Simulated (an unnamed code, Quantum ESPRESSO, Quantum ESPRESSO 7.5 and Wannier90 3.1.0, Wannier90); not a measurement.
# zigzag Zr chain, bond 2.60 Å, width 1.6 Å: Wannier functions and conductance

Aim: a Wannier model and the conductance steps that follow from it, for this wire: zigzag Zr chain, bond 2.60 Å, width 1.6 Å.

Calculated with Quantum ESPRESSO 7.5 and Wannier90 3.1.0; plane-wave DFT, PBE, GBRV ultrasoft pseudopotentials (cross-check by the unnamed code with PAW datasets).

**1. Starting point**

The cell holds 2 atoms: 2 Zr. Cell: a = 9.000 Å, b = 8.000 Å, c = 4.099 Å, α = 90.0°, β = 90.0°, γ = 90.0°. Vacuum lies along a and b. The structure's axis is c.

As a file:

```cif
data_structure
_symmetry_space_group_name_H-M 'P 1'
_symmetry_Int_Tables_number 1
_cell_length_a 9.0000
_cell_length_b 8.0000
_cell_length_c 4.0988
_cell_angle_alpha 90.000
_cell_angle_beta 90.000
_cell_angle_gamma 90.000
_cell_volume 295.11
loop_
_atom_site_label
_atom_site_type_symbol
_atom_site_fract_x
_atom_site_fract_y
_atom_site_fract_z
_atom_site_occupancy
Zr1 Zr 0.91111 0.00000 0.00000 1
Zr2 Zr 0.08889 0.00000 0.50000 1
```

**2. Self-consistent run**

scf.in reads:

```
&control
  prefix = 'scf'
  outdir = './out'
  pseudo_dir = './pseudo'
  calculation = 'scf'
  tprnfor = .true.
/
&system
  ibrav = 0
  nat = 2
  ntyp = 1
  ecutwfc = 34
  ecutrho = 170
  occupations = 'smearing'
  smearing = 'mv'
  degauss = 0.005
/
&electrons
  conv_thr = 1e-07
  mixing_beta = 0.4
  electron_maxstep = 120
  mixing_mode = 'local-TF'
/
ATOMIC_SPECIES
  Zr  91.2240  zr_pbe_v1.uspp.F.UPF
CELL_PARAMETERS angstrom
  9.00000000000000 0.00000000000000 0.00000000000000
  0.00000000000000 8.00000000000000 0.00000000000000
  0.00000000000000 0.00000000000000 4.09878030638384
ATOMIC_POSITIONS crystal
  Zr  -0.088888888900 0.000000000000 0.000000000000
  Zr  0.088888888900 0.000000000000 0.500000000000
K_POINTS automatic
  1 1 16 0 0 0
```

Launch:

```bash
OMP_NUM_THREADS=1 mpirun -n 2 pw.x -nk 1 -in scf.in > scf.out
```

The log of the run:

```text
Program PWSCF v.7.5 starts
[citation notice left out]

     Parallel version (MPI & OpenMP), running on       2 processor cores
     Number of MPI processes:                 2
     Threads/MPI process:                     1

     MPI processes distributed on     1 nodes
[...]
Current dimensions of program PWSCF are:
     Max number of different atomic species (ntypx) = 10
     Max number of k-points (npk) =  40000
     Max angular momentum in pseudopotentials (lmaxx) =  4
     Message from routine setup:
     using ibrav=0 with symmetry is DISCOURAGED, use correct ibrav instead

     R & G space division:  proc/nbgrp/npool/nimage =       2
     Subspace diagonalization in iterative solution of the eigenvalue problem:
     a serial algorithm will be used

     Parallelization info
     --------------------
     sticks:   dense  smooth     PW     G-vecs:    dense   smooth      PW
     Min        1744    1393    395                37248    26693    4098
     Max        1745    1394    396                37249    26694    4099
     Sum        3489    2787    791                74497    53387    8197

     Using Slab Decomposition

     bravais-lattice index     =            0
     lattice parameter (alat)  =      17.0075  a.u.
     unit-cell volume          =    1991.5157 (a.u.)^3
     number of atoms/cell      =            2
     number of atomic types    =            1
     number of electrons       =        24.00
     number of Kohn-Sham states=           16
     kinetic-energy cutoff     =      34.0000  Ry
     charge density cutoff     =     170.0000  Ry
     scf convergence threshold =      1.0E-07
     mixing beta               =       0.4000
     number of iterations used =            8  local-TF  mixing
     Exchange-correlation= SLA  PW   PBE  PBE
                           (   1   4   3   4   0   0   0)

     celldm(1)=  17.007535  celldm(2)=   0.000000  celldm(3)=   0.000000
     celldm(4)=   0.000000  celldm(5)=   0.000000  celldm(6)=   0.000000

     crystal axes: (cart. coord. in units of alat)
               a(1) = (   1.000000   0.000000   0.000000 )
               a(2) = (   0.000000   0.888889   0.000000 )
               a(3) = (   0.000000   0.000000   0.455420 )

     reciprocal axes: (cart. coord. in units 2 pi/alat)
               b(1) = (  1.000000  0.000000  0.000000 )
               b(2) = (  0.000000  1.125000  0.000000 )
               b(3) = (  0.000000  0.000000  2.195775 )

     PseudoPot. # 1 for Zr read from file:
     ./pseudo/zr_pbe_v1.uspp.F.UPF
     Pseudo is Ultrasoft + core correction, Zval = 12.0
     Generated by new atomic code, or converted to UPF format
     Using radial grid of  887 points,  6 beta functions with:
                l(1) =   0
                l(2) =   0
                l(3) =   1
                l(4) =   1
                l(5) =   2
                l(6) =   2
     Q(r) pseudized with  6 coefficients,  rinner =    1.200   1.200   1.200
                                                       1.200   1.200

     atomic species   valence    mass     pseudopotential
     Zr               12.00    91.22400     Zr( 1.00)

      8 Sym. Ops., with inversion, found ( 4 have fractional translation)

   Cartesian axes

     site n.     atom                  positions (alat units)
         1        Zr     tau(   1) = (  -0.0888889   0.0000000   0.0000000  )
         2        Zr     tau(   2) = (   0.0888889   0.0000000   0.2277100  )

     number of k points=     9  Marzari-Vanderbilt smearing, width (Ry)=  0.0050
                       cart. coord. in units 2pi/alat
        k(    1) = (   0.0000000   0.0000000   0.0000000), wk =   0.1250000
        k(    2) = (   0.0000000   0.0000000   0.1372359), wk =   0.2500000
        k(    3) = (   0.0000000   0.0000000   0.2744719), wk =   0.2500000
        k(    4) = (   0.0000000   0.0000000   0.4117078), wk =   0.2500000
        k(    5) = (   0.0000000   0.0000000   0.5489438), wk =   0.2500000
        k(    6) = (   0.0000000   0.0000000   0.6861797), wk =   0.2500000
        k(    7) = (   0.0000000   0.0000000   0.8234157), wk =   0.2500000
        k(    8) = (   0.0000000   0.0000000   0.9606516), wk =   0.2500000
        k(    9) = (   0.0000000   0.0000000  -1.0978876), wk =   0.1250000

     Dense  grid:    74497 G-vectors     FFT dimensions: (  72,  64,  36)

     Smooth grid:    53387 G-vectors     FFT dimensions: (  64,  60,  30)

     Estimated max dynamical RAM per process >     140.40 MB

     Estimated total dynamical RAM >     280.80 MB

     Check: negative core charge=   -0.000002

     Initial potential from superposition of free atoms

     starting charge      23.9957, renormalised to      24.0000

     negative rho (up, down):  1.246E-01 0.000E+00
     Starting wfcs are   26 randomized atomic wfcs

     total cpu time spent up to now is        1.4 secs

     per-process dynamical memory:    35.1 Mb

     Self-consistent Calculation

     iteration #  1     ecut=    34.00 Ry     beta= 0.40
     Davidson diagonalization with overlap
     ethr =  1.00E-02,  avg # of iterations =  2.0

     negative rho (up, down):  1.241E-01 0.000E+00

     total cpu time spent up to now is        2.2 secs

     total energy              =    -197.89116090 Ry
     estimated scf accuracy    <       0.78880413 Ry

     iteration #  2     ecut=    34.00 Ry     beta= 0.40
[...]
negative rho (up, down):  1.222E-01 0.000E+00

[...]
total energy              =    -197.67483370 Ry
     estimated scf accuracy    <       0.49095466 Ry

     iteration #  3     ecut=    34.00 Ry     beta= 0.40
[...]
negative rho (up, down):  1.218E-01 0.000E+00

[...]
total energy              =    -197.75989014 Ry
     estimated scf accuracy    <       0.13501147 Ry

     iteration #  4     ecut=    34.00 Ry     beta= 0.40
[...]
negative rho (up, down):  1.204E-01 0.000E+00

[...]
total energy              =    -197.78364606 Ry
     estimated scf accuracy    <       0.20876364 Ry

     iteration #  5     ecut=    34.00 Ry     beta= 0.40
[...]
negative rho (up, down):  1.203E-01 0.000E+00

[...]
total energy              =    -197.77648697 Ry
     estimated scf accuracy    <       0.05637408 Ry

     iteration #  6     ecut=    34.00 Ry     beta= 0.40
[...]
negative rho (up, down):  1.208E-01 0.000E+00

[...]
total energy              =    -197.78224017 Ry
     estimated scf accuracy    <       0.00502795 Ry

     iteration #  7     ecut=    34.00 Ry     beta= 0.40
[...]
negative rho (up, down):  1.208E-01 0.000E+00

[...]
total energy              =    -197.78275633 Ry
     estimated scf accuracy    <       0.00101666 Ry

     iteration #  8     ecut=    34.00 Ry     beta= 0.40
[...]
negative rho (up, down):  1.204E-01 0.000E+00

[...]
total energy              =    -197.78313759 Ry
     estimated scf accuracy    <       0.00042763 Ry

     iteration #  9     ecut=    34.00 Ry     beta= 0.40
[...]
negative rho (up, down):  1.206E-01 0.000E+00

[...]
total energy              =    -197.78316898 Ry
     estimated scf accuracy    <       0.00010797 Ry

     iteration # 10     ecut=    34.00 Ry     beta= 0.40
[...]
negative rho (up, down):  1.206E-01 0.000E+00

[...]
total energy              =    -197.78318133 Ry
     estimated scf accuracy    <       0.00000842 Ry

     iteration # 11     ecut=    34.00 Ry     beta= 0.40
[...]
negative rho (up, down):  1.206E-01 0.000E+00

[...]
total energy              =    -197.78318550 Ry
     estimated scf accuracy    <       0.00000344 Ry

     iteration # 12     ecut=    34.00 Ry     beta= 0.40
[...]
negative rho (up, down):  1.207E-01 0.000E+00

[...]
total energy              =    -197.78318540 Ry
     estimated scf accuracy    <       0.00000185 Ry

     iteration # 13     ecut=    34.00 Ry     beta= 0.40
[...]
negative rho (up, down):  1.206E-01 0.000E+00

[...]
total energy              =    -197.78318575 Ry
     estimated scf accuracy    <       0.00000045 Ry

     iteration # 14     ecut=    34.00 Ry     beta= 0.40
[...]
negative rho (up, down):  1.206E-01 0.000E+00

[...]
End of self-consistent calculation

          k = 0.0000 0.0000 0.0000 (  6653 PWs)   bands (ev):

   -49.5213 -49.0952 -28.0299 -27.8816 -27.6484 -27.2916 -27.1037 -26.5039
    -2.5873  -1.8694  -0.5978  -0.5006  -0.2556  -0.1916   0.4413   0.7016

          k = 0.0000 0.0000 0.1372 (  6657 PWs)   bands (ev):

   -49.5173 -49.0994 -28.0379 -27.8883 -27.6450 -27.2950 -27.0884 -26.5047
    -2.5363  -1.8700  -0.5642  -0.4759  -0.3442  -0.2236   0.4991   0.8152

          k = 0.0000 0.0000 0.2745 (  6671 PWs)   bands (ev):

   -49.5053 -49.1117 -28.0589 -27.9075 -27.6347 -27.3050 -27.0458 -26.5074
    -2.3852  -1.8620  -0.5298  -0.4697  -0.4031  -0.3138   0.6622   1.0729

          k = 0.0000 0.0000 0.4117 (  6641 PWs)   bands (ev):

   -49.4859 -49.1316 -28.0859 -27.9373 -27.6180 -27.3213 -26.9839 -26.5131
    -2.1395  -1.8245  -0.7233  -0.4470  -0.3271  -0.2871   0.8975   1.2675

          k = 0.0000 0.0000 0.5489 (  6634 PWs)   bands (ev):

   -49.4597 -49.1584 -28.1115 -27.9743 -27.5957 -27.3433 -26.9117 -26.5235
    -1.8089  -1.7373  -0.8886  -0.6024  -0.1517  -0.1401   1.1134   1.1330

          k = 0.0000 0.0000 0.6862 (  6660 PWs)   bands (ev):

   -49.4278 -49.1910 -28.1299 -28.0147 -27.5684 -27.3701 -26.8367 -26.5403
    -1.5871  -1.4082  -1.0114  -0.7593  -0.0004   0.0339   0.8158   1.2302

[...]
the Fermi energy is    -0.4222 ev

!    total energy              =    -197.78318582 Ry
     estimated scf accuracy    <       0.00000003 Ry
     smearing contrib. (-TS)   =       0.00028918 Ry
     internal energy E=F+TS    =    -197.78347500 Ry

     The total energy is F=E-TS. E is the sum of the following terms:
     one-electron contribution =    -257.14003368 Ry
     hartree contribution      =     124.98899576 Ry
     xc contribution           =     -35.29487953 Ry
     ewald contribution        =     -30.33755755 Ry

     convergence has been achieved in  14 iterations

     negative rho (up, down):  1.206E-01 0.000E+00

     Forces acting on atoms (cartesian axes, Ry/au):

     atom    1 type  1   force =     0.01122306    0.00000000    0.00000000
     atom    2 type  1   force =    -0.01122306    0.00000000    0.00000000

     Total force =     0.015872     Total SCF correction =     0.000219

[...]
=------------------------------------------------------------------------------=
   JOB DONE.
=------------------------------------------------------------------------------=
```

The job ended after 13 s (2 MPI ranks of AMD EPYC 7R43, shared host; peak memory 0.37 GiB; 25 s of CPU time).

Read from the output:

```
free energy  : -2690.9773 eV
Fermi energy : -0.4222 eV
```

The program's own clock; routines nest. Time by routine:

| routine | wall time (s) | calls |
| --- | --- | --- |
| PWSCF | 11.98 | 1 |
| electrons | 10.37 | 1 |
| c_bands | 4.47 | 14 |
| cegterg | 4.09 | 126 |
| h_psi | 3.54 | 452 |
| fftw | 3.51 | 11654 |
| vloc_psi | 3.24 | 452 |
| sum_band | 2.81 | 14 |
| newd | 2.03 | 15 |
| init_run | 1.29 | 1 |
| mix_rho | 0.85 | 14 |
| ffts | 0.83 | 960 |
| fft | 0.55 | 204 |
| hinit0 | 0.47 | 1 |

The run needed 14 iterations to bring the estimated error under 1e-07 Ry; the largest force on any atom, held or free, is 0.29 eV/Å.

**3. Full uniform mesh without symmetry**

Wannier90 needs the states on a whole uniform mesh, listed point by point, without symmetry.

nscf.in, as its differences from the input of step 2:

```diff
@@ -1,7 +1,6 @@
 &control
-  prefix = 'scf'
+  prefix = 'nscf'
   outdir = './out'
   pseudo_dir = './pseudo'
-  calculation = 'scf'
-  tprnfor = .true.
+  calculation = 'nscf'
 /
@@ -16,5 +15,8 @@
   degauss = 0.005
+  nosym = .true.
+  noinv = .true.
+  nbnd = 36
 /
 &electrons
-  conv_thr = 1e-07
+  conv_thr = 1e-09
   mixing_beta = 0.4
@@ -22,2 +24,3 @@
   mixing_mode = 'local-TF'
+  diago_full_acc = .true.
 /
@@ -32,3 +35,11 @@
   Zr  0.088888888900 0.000000000000 0.500000000000
-K_POINTS automatic
-  1 1 16 0 0 0
+K_POINTS crystal
+8
+  0.0000000000 0.0000000000 0.0000000000 0.125
+  0.0000000000 0.0000000000 0.1250000000 0.125
+  0.0000000000 0.0000000000 0.2500000000 0.125
+  0.0000000000 0.0000000000 0.3750000000 0.125
+  0.0000000000 0.0000000000 0.5000000000 0.125
+  0.0000000000 0.0000000000 0.6250000000 0.125
+  0.0000000000 0.0000000000 0.7500000000 0.125
+  0.0000000000 0.0000000000 0.8750000000 0.125
```

Launch:

```bash
cp -r out/scf.save out/nscf.save
cp out/scf.xml out/nscf.xml
OMP_NUM_THREADS=1 mpirun -n 2 pw.x -nk 1 -in nscf.in > nscf.out
```

The log of the run:

```text
[banner, memory and clock lines left out]
Program PWSCF v.7.5 starts
[citation notice left out]

[...]
bravais-lattice index     =            0
     lattice parameter (alat)  =      17.0075  a.u.
     unit-cell volume          =    1991.5157 (a.u.)^3
     number of atoms/cell      =            2
     number of atomic types    =            1
     number of electrons       =        24.00
     number of Kohn-Sham states=           36
     kinetic-energy cutoff     =      34.0000  Ry
     charge density cutoff     =     170.0000  Ry
     Exchange-correlation= SLA  PW   PBE  PBE
                           (   1   4   3   4   0   0   0)

[...]
PseudoPot. # 1 for Zr read from file:
     ./pseudo/zr_pbe_v1.uspp.F.UPF
     Pseudo is Ultrasoft + core correction, Zval = 12.0
     Generated by new atomic code, or converted to UPF format
     Using radial grid of  887 points,  6 beta functions with:
                l(1) =   0
                l(2) =   0
                l(3) =   1
                l(4) =   1
                l(5) =   2
                l(6) =   2
     Q(r) pseudized with  6 coefficients,  rinner =    1.200   1.200   1.200
                                                       1.200   1.200

     atomic species   valence    mass     pseudopotential
     Zr               12.00    91.22400     Zr( 1.00)

     No symmetry found

[...]
number of k points=     8  Marzari-Vanderbilt smearing, width (Ry)=  0.0050
[...]
Dense  grid:    74497 G-vectors     FFT dimensions: (  72,  64,  36)

     Smooth grid:    53387 G-vectors     FFT dimensions: (  64,  60,  30)

     Check: negative core charge=   -0.000002

     The potential is recalculated from file :
     ./out/nscf.save/charge-density

     negative rho (up, down):  1.206E-01 0.000E+00
     Starting wfcs are   26 randomized atomic wfcs +   10 random wfcs

     Band Structure Calculation
     Davidson diagonalization with overlap
     c_bands:  1 eigenvalues not converged

     ethr =  4.17E-12,  avg # of iterations = 49.9

     End of band structure calculation

          k = 0.0000 0.0000 0.0000 (  6653 PWs)   bands (ev):

   -49.5230 -49.0969 -28.0315 -27.8833 -27.6498 -27.2930 -27.1054 -26.5055
    -2.5881  -1.8707  -0.5992  -0.5015  -0.2567  -0.1926   0.4409   0.7008
     1.2410   1.2997   2.0515   3.0756   3.0952   3.5927   4.0469   4.7149
     4.7990   5.1755   5.2972   7.0492   7.2606   8.0516   8.5745   9.1051
     9.6420   9.7331   9.8473  10.3963

          k = 0.0000 0.0000 0.2745 (  6671 PWs)   bands (ev):

   -49.5070 -49.1133 -28.0605 -27.9092 -27.6361 -27.3064 -27.0475 -26.5090
    -2.3860  -1.8633  -0.5309  -0.4711  -0.4040  -0.3148   0.6618   1.0721
     1.2810   1.3656   2.0308   2.9726   3.2439   3.3671   4.0346   4.8028
     4.9224   5.2136   5.3524   6.2776   7.1780   8.1053   8.7052   8.8150
     8.9387   9.3159   9.3560   9.6369

[...]
the Fermi energy is    -0.4381 ev
     (compare with:    -0.4222 eV, computed in scf)

[...]
```

Elapsed: 9.8 s, on 2 MPI ranks; peak memory 0.15 GiB.

This step gave:

| Item | Value |
| --- | --- |
| Fermi energy | -0.4381 eV |

The program's own clock; routines nest. Time by routine:

| routine | wall time (s) | calls |
| --- | --- | --- |
| PWSCF | 9.01 | 1 |
| electrons | 7.85 | 1 |
| c_bands | 7.85 | 1 |
| cegterg | 7.56 | 24 |
| h_psi | 5.18 | 431 |
| vloc_psi | 4.78 | 431 |
| fftw | 4.33 | 13656 |
| init_run | 1.04 | 1 |
| hinit0 | 0.47 | 1 |
| cdiaghg | 0.47 | 407 |
| fft | 0.42 | 13 |
| potinit | 0.41 | 1 |
| ffts | 0.36 | 1 |
| interpolate | 0.36 | 1 |

(Part 1 of 5 ends here.)

[Logs are printed without paths, hosts, clocks, repeated set-up lines and the standing remarks that a program may print on its own settings, such as how far it seeks lower states.]

[Hosts, paths, dates, database ids (printed as entryN), source tags and the programs' standing remarks are cut or masked in the printed files.]

[Maps of the electrostatic potential energy from the unnamed code leave out the sawtooth potential of an applied field or a dipole correction, so their vacuum need not be flat; planar profiles and work functions include it.]
